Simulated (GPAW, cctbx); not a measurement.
# PbSe: what bonding does to one electron reflection, worked out

PbSe, Fm-3m (no. 225), a = 6.2087 Å, b = 6.2087 Å, c = 6.2087 Å, α = 90.00°, β = 90.00°, γ = 90.00°.

```csv
atom,mult.,x,y,z
Pb1,4,0,0,0
Se1,4,1/2,0,0
```

The structure was built from the rock-salt structure type, with a starting volume within about 10 % of a database entry's, and then relaxed; it need not be the stable form.

A DFT run (GPAW, PBE, 450 eV, 5×5×5 k-points, Fermi–Dirac width 0.05 eV) gives the static X-ray structure factor of 111 as 178.282 e for the conventional cell; superposed free atoms give 179.098 e. **Problem.** Find the Fourier component V of the crystal potential and the two-beam extinction distance at 80 kV in both cases, then the holographic phase shift per nanometre.

## 1. Geometry

The cell volume is Ω = 239.34 Å³ and d(111) = 3.5846 Å, so g = 1/d = 0.2790 Å⁻¹.

## 2. The nuclei

Electrons feel nuclei as well as electrons, so the nuclear charges are summed with the same phases.

Phase sums Σ exp(2πi h·x), turned so that the total is real and positive: Pb +4.000, Se -4.000. Then F_Z = 82 × (+4.000) + 34 × (-4.000) = 192.00 e. The electron term has the same sign for this reflection.

## 3. Mott–Bethe

Poisson's equation, term by term, gives V = (e/4πε₀)(F_Z − F)/(πΩg²), with e/4πε₀ = 14.3996 V Å.

The prefactor is 14.3996 × 3.5846²/(π × 239.34) = 0.24608 V per electron. Free atoms: (192.00 − 179.098) × 0.24608 = 3.175 V. Crystal: (192.00 − 178.282) × 0.24608 = 3.376 V. F changes by -0.46 % and V by +6.3 %: the same 0.82 e is measured against F_Z − F = 12.9 e in place of F = 179.1 e.

## 4. Extinction distance

In the two-beam case ξ = 1/(λU) with U = 2γm₀eV/h², that is ξ = 150.41 V Å²/(γλV).

At 80 kV, λ = 0.04176 Å and γ = 1.1566. Free atoms: ξ = 981 Å. Crystal: ξ = 923 Å. The thickness fringes go as sin²(πt/ξ), so the two patterns slip by a quarter of a period when t|1/ξ₁ − 1/ξ₀| = 1/4, at t ≈ 388 nm. Thermal motion, absorption and many-beam coupling, left out here, change a real pattern.

## 5. Phase shift

A slab run (normal [001], unrelaxed) gives a mean inner potential of 15.18 V; free atoms give 16.31 V. The phase shift is φ = C_E V₀ t, with C_E = (2π/λE)(E + m₀c²)/(E + 2m₀c²).

C_E = 10.087 × 10⁻³ rad/(V nm). The shift is 0.1531 rad/nm in the crystal and 0.1645 rad/nm for free atoms. A sample 50 nm thick gives φ = 7.65 rad; read with the free-atom value it would seem 46.5 nm thick.

## 6. Answer

V(111) is 3.38 V against 3.17 V, and ξ is 923 against 981 Å. The phase shift is 0.153 rad/nm, and free atoms would misjudge a thickness by -7 %. Limits: static atoms, two beams.

Wall times in the study that this comes from, which may hold more runs than are used here (PbSe), on shared hosts:

| program | run | level | atoms | k-mesh | cutoff | hardware | wall time |
| --- | --- | --- | --- | --- | --- | --- | --- |
| GPAW | relaxation | PBE | 2 | 4×4×4 | 570 eV | 4 MPI ranks of Arm Neoverse V2 | 7.5 s |
| GPAW | SCF and density | PBE | 2 | 5×5×5 | 450 eV | 4 MPI ranks of Arm Neoverse V2 | 4.6 s |
| cctbx | structure factors | – | – | – | – | 1 thread of Arm Neoverse V2 | 0.25 s |
| GPAW | slab of the crystal | PBE | – | 3×3×1 | 450 eV | 4 MPI ranks of Arm Neoverse V2 | 50 s |

Each time is that of one step. Some steps read the files of earlier runs, which need not all be listed here.

[Outputs are excerpts: Python notices, other lines and further rows are left out; steps that failed or that the build refused (PBEsol, TPSS) are not shown.]

[Logs are printed without paths, hosts, clocks, repeated set-up lines and the standing remarks that a program may print on its own settings, such as how far it seeks lower states.]
